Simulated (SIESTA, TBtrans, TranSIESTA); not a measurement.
# Green-function transport: Re chain with one bond drawn out by 0.3 Å, first of a series

Aim: the trend of the conductance over a series that starts from Re chain with one bond drawn out by 0.3 Å. The current runs along the third cell vector; the first and last atoms are layers of the leads.

Main program and level: SIESTA 5.4.2, TranSIESTA 5.4.2 and TBtrans 5.4.2; LDA, numerical atomic orbitals (DZP), PseudoDojo norm-conserving files converted to PSML; Green functions with half-infinite leads, in the first sound run; inputs show where later runs differ.

Report form: the programs' logs are mostly left out.

## (1) The starting structure

The cell holds 12 atoms: 12 Re. Cell: a = 9.000 Å, b = 9.000 Å, c = 27.300 Å, α = 90.0°, β = 90.0°, γ = 90.0°. Regions: left electrode layer, 4 atoms (4 Re); scattering region, 4 atoms (4 Re); right electrode layer, 4 atoms (4 Re). Vacuum lies along a and b. The structure's axis is c.

As a file:

```
Re
1.0
     9.00000    0.00000    0.00000
     0.00000    9.00000    0.00000
     0.00000    0.00000   27.30000
Re
12
Direct
  0.50000 0.50000 0.04121
  0.50000 0.50000 0.12363
  0.50000 0.50000 0.20604
  0.50000 0.50000 0.28846
  0.50000 0.50000 0.37088
  0.50000 0.50000 0.45330
  0.50000 0.50000 0.54670
  0.50000 0.50000 0.62912
  0.50000 0.50000 0.71154
  0.50000 0.50000 0.79396
  0.50000 0.50000 0.87637
  0.50000 0.50000 0.95879
```

## (2) The electrode

First the electrode alone: a periodic run of one principal layer, saved for the self-energies. Its Fermi level is the reference for all that follows.

ELEC.fdf

```
SystemLabel ELEC
NumberOfAtoms 4
NumberOfSpecies 1
%block ChemicalSpeciesLabel
  1 75 Re
%endblock ChemicalSpeciesLabel
LatticeConstant 1.0 Ang
%block LatticeVectors
  9.000000 0.000000 0.000000
  0.000000 9.000000 0.000000
  0.000000 0.000000 9.000000
%endblock LatticeVectors
AtomicCoordinatesFormat Ang
%block AtomicCoordinatesAndAtomicSpecies
  4.500000 4.500000 1.125000 1
  4.500000 4.500000 3.375000 1
  4.500000 4.500000 5.625000 1
  4.500000 4.500000 7.875000 1
%endblock AtomicCoordinatesAndAtomicSpecies
XC.Functional LDA
XC.Authors PW92
PAO.BasisSize DZP
PAO.EnergyShift 0.01 Ry
PAO.SplitNorm 0.15
Mesh.Cutoff 300 Ry
ElectronicTemperature 300 K
Spin non-polarized
MaxSCFIterations 200
SCF.MustConverge true
SCF.DM.Tolerance 0.0001
SCF.H.Tolerance 0.001 eV
SCF.Mixer.Method Pulay
SCF.Mixer.Weight 0.1
SCF.Mixer.History 10
WriteMullikenPop 1
%block kgrid.MonkhorstPack
  1 0 0 0.0
  0 1 0 0.0
  0 0 34 0.0
%endblock kgrid.MonkhorstPack
Diag.ParallelOverK true
TS.HS.Save true
TS.DE.Save true
```

The run is started by

```sh
$ OMP_NUM_THREADS=1 mpirun -n 4 siesta ELEC.fdf > s0.lead.out
```

It took 2.3 s on 4 MPI ranks of Arm Neoverse V2, shared host; peak memory 0.7 GiB.

Numbers from this step:

- free energy: -9424.1224 eV
- Fermi energy: -4.030 eV
- orbitals: 76
- largest coupling past the next principal layer: 0 eV

SIESTA lists orbital radii in bohr. The longest on the lead's atoms, 6.36 bohr, is 3.36 Å, so two such orbitals overlap up to 6.73 Å; the nearest atoms of layers two apart are 11.25 Å apart. The projectors of the pseudopotentials let the Hamiltonian reach a little farther than the overlap.

A principal layer may touch only the next one. The stored Hamiltonian has no element past the next layer.

## (3) The junction at zero bias, case stretch 0.3 Å

This step: LDA, numerical atomic orbitals (DZP), PseudoDojo norm-conserving files converted to PSML; open system by non-equilibrium Green functions (TranSIESTA 5.4.2).

Now the junction itself. A periodic cycle gives a start, then the density is found from Green functions with open boundaries, summed on a complex contour that starts below the deepest valence shell.

DEV.fdf

```
SystemLabel DEV
NumberOfAtoms 12
NumberOfSpecies 1
%block ChemicalSpeciesLabel
  1 75 Re
%endblock ChemicalSpeciesLabel
LatticeConstant 1.0 Ang
%block LatticeVectors
  9.000000 0.000000 0.000000
  0.000000 9.000000 0.000000
  0.000000 0.000000 27.300000
%endblock LatticeVectors
AtomicCoordinatesFormat Ang
%block AtomicCoordinatesAndAtomicSpecies
  4.500000 4.500000 1.125000 1
  4.500000 4.500000 3.375000 1
  4.500000 4.500000 5.625000 1
  4.500000 4.500000 7.875000 1
  4.500000 4.500000 10.125000 1
  4.500000 4.500000 12.375000 1
  4.500000 4.500000 14.925000 1
  4.500000 4.500000 17.175000 1
  4.500000 4.500000 19.425000 1
  4.500000 4.500000 21.675000 1
  4.500000 4.500000 23.925000 1
  4.500000 4.500000 26.175000 1
%endblock AtomicCoordinatesAndAtomicSpecies
XC.Functional LDA
XC.Authors PW92
PAO.BasisSize DZP
PAO.EnergyShift 0.01 Ry
PAO.SplitNorm 0.15
Mesh.Cutoff 300 Ry
ElectronicTemperature 300 K
Spin non-polarized
MaxSCFIterations 200
SCF.MustConverge true
SCF.DM.Tolerance 0.002
SCF.H.Tolerance 0.03 eV
TS.SCF.DM.Tolerance 0.0001
TS.SCF.H.Tolerance 2.205e-04 Ry
SCF.Mixer.Method Pulay
SCF.Mixer.Weight 0.1
SCF.Mixer.History 10
WriteMullikenPop 1
%block kgrid.MonkhorstPack
  1 0 0 0.0
  0 1 0 0.0
  0 0 6 0.0
%endblock kgrid.MonkhorstPack
%block TS.Elecs
  Left
  Right
%endblock TS.Elecs
%block TS.Elec.Left
  HS ELEC.TSHS
  DM-init bulk
  chemical-potential Left
  semi-inf-direction -A3
  electrode-position 1
  bulk true
  Eta 0.0001 eV
  Out-of-core true
  tbt.Out-of-core false
%endblock TS.Elec.Left
%block TS.Elec.Right
  HS ELEC.TSHS
  DM-init bulk
  chemical-potential Right
  semi-inf-direction +A3
  electrode-position end -1
  bulk true
  Eta 0.0001 eV
  Out-of-core true
  tbt.Out-of-core false
%endblock TS.Elec.Right
%block TS.ChemPots
  Left
  Right
%endblock TS.ChemPots
%block TS.ChemPot.Left
  mu V/2
  contour.eq
    begin
      C-Left
      T-Left
    end
%endblock TS.ChemPot.Left
%block TS.Contour.C-Left
  part circle
  from -110.0 eV + V/2 to -10 kT + V/2
  points 40
  method g-legendre
%endblock TS.Contour.C-Left
%block TS.Contour.T-Left
  part tail
  from prev to inf
  points 10
  method g-fermi
%endblock TS.Contour.T-Left
%block TS.ChemPot.Right
  mu -V/2
  contour.eq
    begin
      C-Right
      T-Right
    end
%endblock TS.ChemPot.Right
%block TS.Contour.C-Right
  part circle
  from -110.0 eV - V/2 to -10 kT - V/2
  points 40
  method g-legendre
%endblock TS.Contour.C-Right
%block TS.Contour.T-Right
  part tail
  from prev to inf
  points 10
  method g-fermi
%endblock TS.Contour.T-Right
TS.Elecs.Neglect.Principal true
TS.Contours.Eq.Pole 2.5 eV
%block TS.Contours.nEq
  neq
%endblock TS.Contours.nEq
%block TS.Contour.nEq.neq
  part line
  from -|V|/2 - 5 kT to |V|/2 + 5 kT
  delta 0.02 eV
  method mid-rule
%endblock TS.Contour.nEq.neq
SaveElectrostaticPotential true
DM.UseSaveDM true
SolutionMethod transiesta
TS.Voltage 0 eV
TS.SCF.dQ.Converge false
TS.Contours.nEq.Eta 0.005 eV
```

The run is started by

```sh
$ OMP_NUM_THREADS=1 mpirun -n 4 siesta DEV.fdf > s0.scf0.out
```

Wall time 11 s (4 MPI ranks); peak memory 0.99 GiB.

This step gave:

| Quantity | Value |
| --- | --- |
| orbitals | 228 |
| excess charge of the open region | 0.00519 e |

The open region is not held to a fixed charge; it ends 0.0052 electron over neutrality, which is small.

## (4) Transmission at zero bias, case stretch 0.3 Å

This step: LDA, numerical atomic orbitals (DZP), PseudoDojo norm-conserving files converted to PSML; open system by non-equilibrium Green functions (TBtrans 5.4.2).

With the Hamiltonian fixed, the transmission follows on an energy grid along the real axis; no further self-consistency is needed.

TBT.fdf

```
TS.Voltage 0 eV
%block TBT.k
  1 0 0 0.0
  0 1 0 0.0
  0 0 1 0.0
%endblock TBT.k
%block TBT.Contour.line
  from -2.0125 eV to 2.0125 eV
  delta 0.025 eV
  method mid-rule
%endblock TBT.Contour.line
TBT.T.Bulk true
TBT.DOS.Gf true
TBT.T.Eig 3
TBT.Elecs.Eta 0.0001 eV
TBT.DOS.A true
TBT.Current.Orb true
%include DEV.fdf
```

The run is started by

```sh
$ OMP_NUM_THREADS=1 mpirun -n 4 tbtrans TBT.fdf > s0.tbt0.out
```

The job ended after 2.4 s (4 MPI ranks; peak memory 0.18 GiB).

Numbers from this step:

```yaml
transmission_at_the_fermi_level: 4.946
open_channels_of_the_lead: 5.998
conductance: 4.944 G₀
thermopower: -0.9266 μV/K
```

One spin. The transmission by energy, zero at the Fermi level:

```csv
energy (eV),transmission
-2.000,2.77
-1.900,2.84
-1.800,2.90
-1.700,2.96
-1.600,3.02
-1.500,3.07
-1.400,3.12
-1.300,3.17
-1.200,3.21
-1.100,3.38
-1.000,3.93
-0.900,4.08
-0.800,4.19
-0.700,4.29
-0.600,4.39
-0.500,4.49
-0.400,4.59
-0.300,4.70
-0.200,4.79
-0.100,4.87
0.000,4.95
0.100,5.00
0.200,5.03
0.275,5.04
0.300,5.04
0.400,5.01
0.500,4.95
0.600,4.83
0.700,4.63
0.800,4.35
0.900,3.99
1.000,3.60
1.100,3.50
1.200,3.48
1.300,3.45
1.400,3.42
1.500,3.37
1.600,3.30
1.700,3.19
1.800,2.98
1.900,2.80
2.000,2.81
```

Mulliken DOS an atom, one spin over height of the atomic layer and energy from the Fermi level.

Values in states/eV, 22 rows by 4 columns, each cell a mean:
```
0.30 0.32 0.32 0.30
0.59 0.47 0.47 0.59
0.61 0.50 0.50 0.61
0.56 0.49 0.49 0.56
0.51 0.49 0.49 0.51
1.06 0.74 0.74 1.06
2.00 1.39 1.39 2.00
1.61 1.52 1.52 1.61
1.19 1.50 1.50 1.19
0.88 1.47 1.47 0.88
0.67 1.46 1.46 0.67
0.57 1.46 1.46 0.57
0.60 1.47 1.47 0.60
0.80 1.48 1.48 0.80
1.19 1.49 1.49 1.19
1.81 1.52 1.52 1.81
2.46 1.53 1.53 2.46
0.55 0.70 0.70 0.55
0.34 0.62 0.62 0.34
0.39 0.64 0.64 0.39
0.47 0.66 0.66 0.47
0.57 0.68 0.68 0.57
```
Columns: height of the atomic layer (Å) from 10.1 to 17.2 (not evenly spaced); rows upwards: energy from the Fermi level (eV) from -2 to 2.

One spin. Table of open channels of the lead by energy, zero at the Fermi level:

```csv
energy (eV),open channels of the lead
-2.000,4.00
-1.900,4.00
-1.800,4.00
-1.700,4.00
-1.600,4.00
-1.500,4.00
-1.400,4.00
-1.300,4.00
-1.200,4.00
-1.100,5.99
-1.000,6.00
-0.900,6.00
-0.800,6.00
-0.700,6.00
-0.600,6.00
-0.500,6.00
-0.400,6.00
-0.300,6.00
-0.200,6.00
-0.100,6.00
0.000,6.00
0.100,6.00
0.200,6.00
0.300,6.00
0.400,6.00
0.500,6.00
0.600,6.00
0.700,6.00
0.800,6.00
0.900,6.00
1.000,5.99
1.100,4.00
1.200,4.00
1.300,4.00
1.400,4.00
1.500,4.00
1.600,4.00
1.700,4.00
1.800,4.00
1.900,3.00
2.000,3.00
```

One spin; device region. The density of states, device by energy, zero at the Fermi level; read off at these points:

energy (eV), density of states, device (states/eV) and a bar from the least value:
```
    -2.00       2.59 ######
    -1.90       2.45 #####
    -1.80       2.32 #####
    -1.70       2.20 ####
    -1.60       2.10 ####
    -1.50       2.00 ###
    -1.40       1.92 ###
    -1.30       1.86 ###
    -1.20       1.80 ##
    -1.10       6.10 ####################
    -1.05       8.49 ##############################
    -1.00       8.24 #############################
    -0.90       7.28 #########################
    -0.80       6.41 #####################
    -0.70       5.70 ##################
    -0.60       5.13 ################
    -0.50       4.69 ##############
    -0.40       4.37 #############
    -0.30       4.16 ############
    -0.20       4.06 ############
    -0.10       4.05 ############
     0.00       4.12 ############
     0.10       4.27 #############
     0.20       4.48 #############
     0.30       4.76 ###############
     0.40       5.11 ################
     0.50       5.55 ##################
     0.60       6.05 ####################
     0.70       6.57 ######################
     0.80       6.89 #######################
     0.82       6.89 #######################
     0.90       6.57 ######################
     1.00       4.33 #############
     1.10       1.95 ###
     1.20       2.00 ###
     1.30       2.06 ###
     1.40       2.12 ####
     1.50       2.18 ####
     1.60       2.24 ####
     1.70       2.26 ####
     1.80       2.10 ####
     1.90       1.21 
     2.00       1.24
```

The eigenchannel transmission by energy, zero at the Fermi level:

```csv
energy (eV),channel 1,channel 2 = channel 3
-2.000,0.997,0.673
-1.900,0.998,0.691
-1.800,0.998,0.708
-1.700,0.999,0.724
-1.600,0.999,0.739
-1.500,0.999,0.753
-1.400,1.000,0.766
-1.300,1.000,0.779
-1.200,1.000,0.790
-1.100,1.000,0.801
-1.000,1.000,0.811
-0.900,1.000,0.820
-0.800,1.000,0.829
-0.700,1.000,0.836
-0.600,1.000,0.843
-0.500,1.000,0.850
-0.400,1.000,0.856
-0.300,1.000,0.861
-0.200,1.000,0.865
-0.100,1.000,0.869
0.000,1.000,0.873
0.100,1.000,0.876
0.200,1.000,0.879
0.300,1.000,0.881
0.400,1.000,0.883
0.500,1.000,0.885
0.600,1.000,0.887
0.700,0.999,0.888
0.800,0.999,0.889
0.900,0.999,0.890
1.000,0.999,0.891
1.100,0.999,0.892
1.200,0.999,0.893
1.300,0.999,0.893
1.400,0.999,0.894
1.500,0.999,0.895
1.600,0.999,0.896
1.700,0.999,0.898
1.800,0.999,0.899
1.900,1.000,0.902
2.000,1.000,0.904
```

The conductance is 4.94 G0. The largest eigenchannels at the Fermi level pass 1.00, 0.87 and 0.87; of T(E_F) = 4.95, 2.2 runs in channels that were not listed. By hand: With G0 = 2e²/h = 77.48 µS, G = 4.94 × 77.48 µS = 383 µS, a resistance of 2.61 kΩ. Mott's formula S = −(π²k²T/3e) d ln T/dE has the factor 7.33 µV/K × eV at 300 K; T(−0.05 eV) = 4.912 and T(+0.05 eV) = 4.975 give a slope of 0.127 per eV and S ≈ -0.933 µV/K, against -0.927 from the full integral.

## (5) Self-consistent junction under bias, case stretch 0.3 Å

This step: LDA, numerical atomic orbitals (DZP), PseudoDojo norm-conserving files converted to PSML; open system by non-equilibrium Green functions (TranSIESTA 5.4.2).

The lower lead's level is set to +0.25 eV and the upper one's to -0.25 eV. The run starts from the density of the voltage before, since a large jump in bias often fails to converge.

Edit DEV.fdf of step 3 so:

```diff
@@ -35,3 +35,3 @@
 Spin non-polarized
-MaxSCFIterations 200
+MaxSCFIterations 120
 SCF.MustConverge true
@@ -40,6 +40,6 @@
 TS.SCF.DM.Tolerance 0.0001
-TS.SCF.H.Tolerance 2.205e-04 Ry
+TS.SCF.H.Tolerance 3.675e-04 Ry
 SCF.Mixer.Method Pulay
 SCF.Mixer.Weight 0.1
-SCF.Mixer.History 10
+SCF.Mixer.History 4
 WriteMullikenPop 1
@@ -134,3 +134,3 @@
 SolutionMethod transiesta
-TS.Voltage 0 eV
+TS.Voltage 0.5 eV
 TS.SCF.dQ.Converge false
```

The run is started by

```sh
$ OMP_NUM_THREADS=1 mpirun -n 4 siesta DEV.fdf > s0.scf0.5.out
```

Wall time 12 s (4 MPI ranks); peak memory 0.84 GiB.

Numbers from this step:

| Item | Value |
| --- | --- |
| excess charge of the open region | 0.00383 e |

Electrostatic, mean over the points within 1.5 Å of the atoms' projections. Table of potential energy less that at 0 V, bias 0.5 V by z:

z (Å), potential energy less that at 0 V, bias 0.5 V (eV) and a bar from the least value:
```
        0      0.250 ##############################
        1      0.241 #############################
        2      0.232 #############################
        3      0.224 ############################
        4      0.216 ############################
        5      0.210 ############################
        6      0.209 ############################
        7      0.220 ############################
        8      0.241 #############################
        9      0.208 ############################
       10      0.078 ####################
       11      0.007 ################
       12      0.089 #####################
       13      0.053 ##################
       14     -0.053 ############
       15     -0.106 #########
       16     -0.013 ###############
       17     -0.027 ##############
       18     -0.192 ####
       19     -0.260 
       20     -0.240 #
       21     -0.219 ##
       22     -0.215 ###
       23     -0.219 ##
       24     -0.225 ##
       25     -0.232 ##
       26     -0.240 #
       27     -0.249 #
```

The open region is not held to a fixed charge; it ends 0.0038 electron over neutrality, which is small. Over a third of the bias falls in the electrode layers or within 2 Å of them; a longer scattering region was not tried.

## (6) Transmission and current under bias, case stretch 0.3 Å

This step: LDA, numerical atomic orbitals (DZP), PseudoDojo norm-conserving files converted to PSML; open system by non-equilibrium Green functions (TBtrans 5.4.2).

The transmission is formed anew from the Hamiltonian under bias, and the current is its integral weighted by the difference of the leads' Fermi functions.

Edit TBT.fdf of step 4 so:

```diff
@@ -1,2 +1,2 @@
-TS.Voltage 0 eV
+TS.Voltage 0.5 eV
 %block TBT.k
```

The run is started by

```sh
$ OMP_NUM_THREADS=1 mpirun -n 4 tbtrans TBT.fdf > s0.tbt0.5.out
```

The job ended after 2.4 s (4 MPI ranks; peak memory 0.19 GiB).

Numbers from this step:

```yaml
transmission_at_the_fermi_level: 4.762
current: 1.85e-4 A, both spins
```

One spin; bias 0.5 V. Transmission against energy, zero at the mean Fermi level:

```csv
energy (eV),transmission
-2.000,2.80
-1.900,2.85
-1.800,2.91
-1.700,2.97
-1.600,3.02
-1.500,3.07
-1.400,3.12
-1.300,3.16
-1.200,3.20
-1.100,3.24
-1.000,3.27
-0.900,3.31
-0.800,4.35
-0.700,4.32
-0.600,4.39
-0.500,4.45
-0.400,4.51
-0.300,4.57
-0.200,4.63
-0.100,4.69
0.000,4.76
0.100,4.84
0.200,4.92
0.300,4.98
0.400,5.02
0.500,5.01
0.600,4.98
0.700,5.03
0.750,5.20
0.800,3.54
0.900,3.53
1.000,3.53
1.100,3.52
1.200,3.50
1.300,3.48
1.400,3.45
1.500,3.37
1.600,2.81
1.700,2.78
1.800,2.78
1.900,2.78
2.000,2.77
```

The current is 185 μA for both spins, so I/V is 4.77 G0. TBtrans prints one spin, half of that. By hand: Landauer's sum over the window from -0.25 to 0.25 eV: T at five even points is 4.60, 4.67, 4.76, 4.86, 4.96, Simpson's rule gives a mean of 4.77, and I ≈ 77.48 µS × 4.77 × 0.5 V = 185 μA, with sharp Fermi edges.

## (7) The junction at zero bias, case stretch 0.7 Å

This step: LDA, numerical atomic orbitals (DZP), PseudoDojo norm-conserving files converted to PSML; open system by non-equilibrium Green functions (TranSIESTA 5.4.2).

Changed here: stretch 0.7 Å.

Edit DEV.fdf of step 5 so:

```diff
@@ -10,3 +10,3 @@
   0.000000 9.000000 0.000000
-  0.000000 0.000000 27.300000
+  0.000000 0.000000 27.700000
 %endblock LatticeVectors
@@ -20,8 +20,8 @@
   4.500000 4.500000 12.375000 1
-  4.500000 4.500000 14.925000 1
-  4.500000 4.500000 17.175000 1
-  4.500000 4.500000 19.425000 1
-  4.500000 4.500000 21.675000 1
-  4.500000 4.500000 23.925000 1
-  4.500000 4.500000 26.175000 1
+  4.500000 4.500000 15.325000 1
+  4.500000 4.500000 17.575000 1
+  4.500000 4.500000 19.825000 1
+  4.500000 4.500000 22.075000 1
+  4.500000 4.500000 24.325000 1
+  4.500000 4.500000 26.575000 1
 %endblock AtomicCoordinatesAndAtomicSpecies
@@ -35,3 +35,3 @@
 Spin non-polarized
-MaxSCFIterations 120
+MaxSCFIterations 200
 SCF.MustConverge true
@@ -40,6 +40,6 @@
 TS.SCF.DM.Tolerance 0.0001
-TS.SCF.H.Tolerance 3.675e-04 Ry
+TS.SCF.H.Tolerance 2.205e-04 Ry
 SCF.Mixer.Method Pulay
 SCF.Mixer.Weight 0.1
-SCF.Mixer.History 4
+SCF.Mixer.History 10
 WriteMullikenPop 1
@@ -134,3 +134,3 @@
 SolutionMethod transiesta
-TS.Voltage 0.5 eV
+TS.Voltage 0 eV
 TS.SCF.dQ.Converge false
```

The run is started by

```sh
$ OMP_NUM_THREADS=1 mpirun -n 4 siesta DEV.fdf > s1.scf0.out
```

It took 11 s on 4 MPI ranks; peak memory 1 GiB.

Numbers from this step:

* excess charge of the open region: 0.00233 e

The open region is not held to a fixed charge; it ends 0.0023 electron over neutrality, which is small. The largest force on an atom between the electrode layers and over 3 Å from them is 2.3 eV/Å, so this geometry lies well off its minimum at this level.

## (8) Transmission at zero bias, case stretch 0.7 Å

This step: LDA, numerical atomic orbitals (DZP), PseudoDojo norm-conserving files converted to PSML; open system by non-equilibrium Green functions (TBtrans 5.4.2).

Edit TBT.fdf of step 6 so:

```diff
@@ -1,2 +1,2 @@
-TS.Voltage 0.5 eV
+TS.Voltage 0 eV
 %block TBT.k
```

The run is started by

```sh
$ OMP_NUM_THREADS=1 mpirun -n 4 tbtrans TBT.fdf > s1.tbt0.out
```

Wall time 2.4 s (4 MPI ranks); peak memory 0.2 GiB.

The conductance is 2.59 G0, 0.52 times that of the case stretch 0.3 Å. The largest eigenchannels at the Fermi level pass 1.00, 0.46 and 0.46; of T(E_F) = 2.59, 0.68 runs in channels that were not listed. By hand: Mott's formula S = −(π²k²T/3e) d ln T/dE has the factor 7.33 µV/K × eV at 300 K; T(−0.05 eV) = 2.558 and T(+0.05 eV) = 2.622 give a slope of 0.246 per eV and S ≈ -1.80 µV/K, against -1.77 from the full integral.

## (9) The open system under bias, case stretch 0.7 Å, bias 0.5 V

This step: LDA, numerical atomic orbitals (DZP), PseudoDojo norm-conserving files converted to PSML; open system by non-equilibrium Green functions (TranSIESTA 5.4.2).

At this level the bias starts from its own zero-bias density: 0.5 V.

Edit DEV.fdf of step 7 so:

```diff
@@ -35,3 +35,3 @@
 Spin non-polarized
-MaxSCFIterations 200
+MaxSCFIterations 120
 SCF.MustConverge true
@@ -40,6 +40,6 @@
 TS.SCF.DM.Tolerance 0.0001
-TS.SCF.H.Tolerance 2.205e-04 Ry
+TS.SCF.H.Tolerance 3.675e-04 Ry
 SCF.Mixer.Method Pulay
 SCF.Mixer.Weight 0.1
-SCF.Mixer.History 10
+SCF.Mixer.History 4
 WriteMullikenPop 1
@@ -134,3 +134,3 @@
 SolutionMethod transiesta
-TS.Voltage 0 eV
+TS.Voltage 0.5 eV
 TS.SCF.dQ.Converge false
```

The run is started by

```sh
$ OMP_NUM_THREADS=1 mpirun -n 4 siesta DEV.fdf > s1.scf0.5.out
```

Wall time 13 s (4 MPI ranks); peak memory 1 GiB.

The open region is not held to a fixed charge; it ends 0.0018 electron over neutrality, which is small. Over a third of the bias falls in the electrode layers or within 2 Å of them; a longer scattering region was not tried.

(Part 1 of 2 ends here.)

[Logs are printed without paths, hosts, clocks, repeated set-up lines and the standing remarks that a program may print on its own settings, such as how far it seeks lower states.]

[Hosts, paths, dates, database ids (printed as entryN), source tags and the programs' standing remarks are cut or masked in the printed files.]
